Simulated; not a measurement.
Computed results, one entry a study.

NaVS3 (model cell, started as cubic perovskite with V in the octahedra): from the cell to its phonons. The structure is cubic, space group Pm-3m (No. 221). Conventional cell: a = 4.568 Å, b = 4.568 Å, c = 4.568 Å, α = 90.00°, β = 90.00°, γ = 90.00°. Nearest to Na lie 12 S at 3.23 Å. Nearest to V lie 6 S at 2.28 Å. Nearest to S lie 2 V at 2.28 Å and 4 Na at 3.23 Å. Farther neighbours and most contacts between anions are not listed. The calculation used DFT PBEsol, scalar-relativistic, plane waves, PAW; PAW set soft_1, with cutoff 420 eV, 8×8×8 k-mesh, 4×4×4 q-mesh, Methfessel-Paxton occupations, smearing width 0.2 eV, PAW set soft 1 in one of its runs. The space group after relaxation (within 0.01 Å) is Pm-3m, the volume per atom is 19.1 Å³ and the electronic character is no gap on this mesh. The highest optical mode at the zone centre (no LO-TO term) is 352 cm⁻¹. The lowest optical zone-centre mode is -93.3 cm⁻¹ and the lowest mode on the q mesh (acoustic modes at Γ apart) is -216 cm⁻¹. The highest frequency on the path or at a solved wavevector is 454 cm⁻¹. For “imaginary modes on the 4×4×4 q mesh” the answer is yes. It took 4 runs, 6.7 min in all on 8 threads of Arm Neoverse V2, shared host (the runs of this entry). Modes are clearly imaginary (beyond 10i cm⁻¹) at 10 of the 10 irreducible wavevectors, most at q = (-0.5, -0.5, -0.5) (216.2i cm⁻¹), so this structure is not a minimum of the energy. The optical modes at Γ span -93 to 352 cm⁻¹ (negative means imaginary). The structure was built from a prototype and need not be the compound's stable phase. The program's warnings: vibrations at or below zero. With no gap, or one that is small against the smearing, the frequencies hang on the k mesh and the smearing, most of all near Kohn anomalies. The phonon runs are without spin polarisation, although V often carries a moment. The PAW files were made for PBE and serve the other functionals too. The starting cell was built on a prototype and not taken from a measurement, so the phase need not exist. These are harmonic frequencies at zero temperature: anharmonic shifts, linewidths and thermal expansion are left out.

[Hosts, paths, dates, database ids (printed as entryN), source tags and the programs' standing remarks are cut or masked in the printed files.]
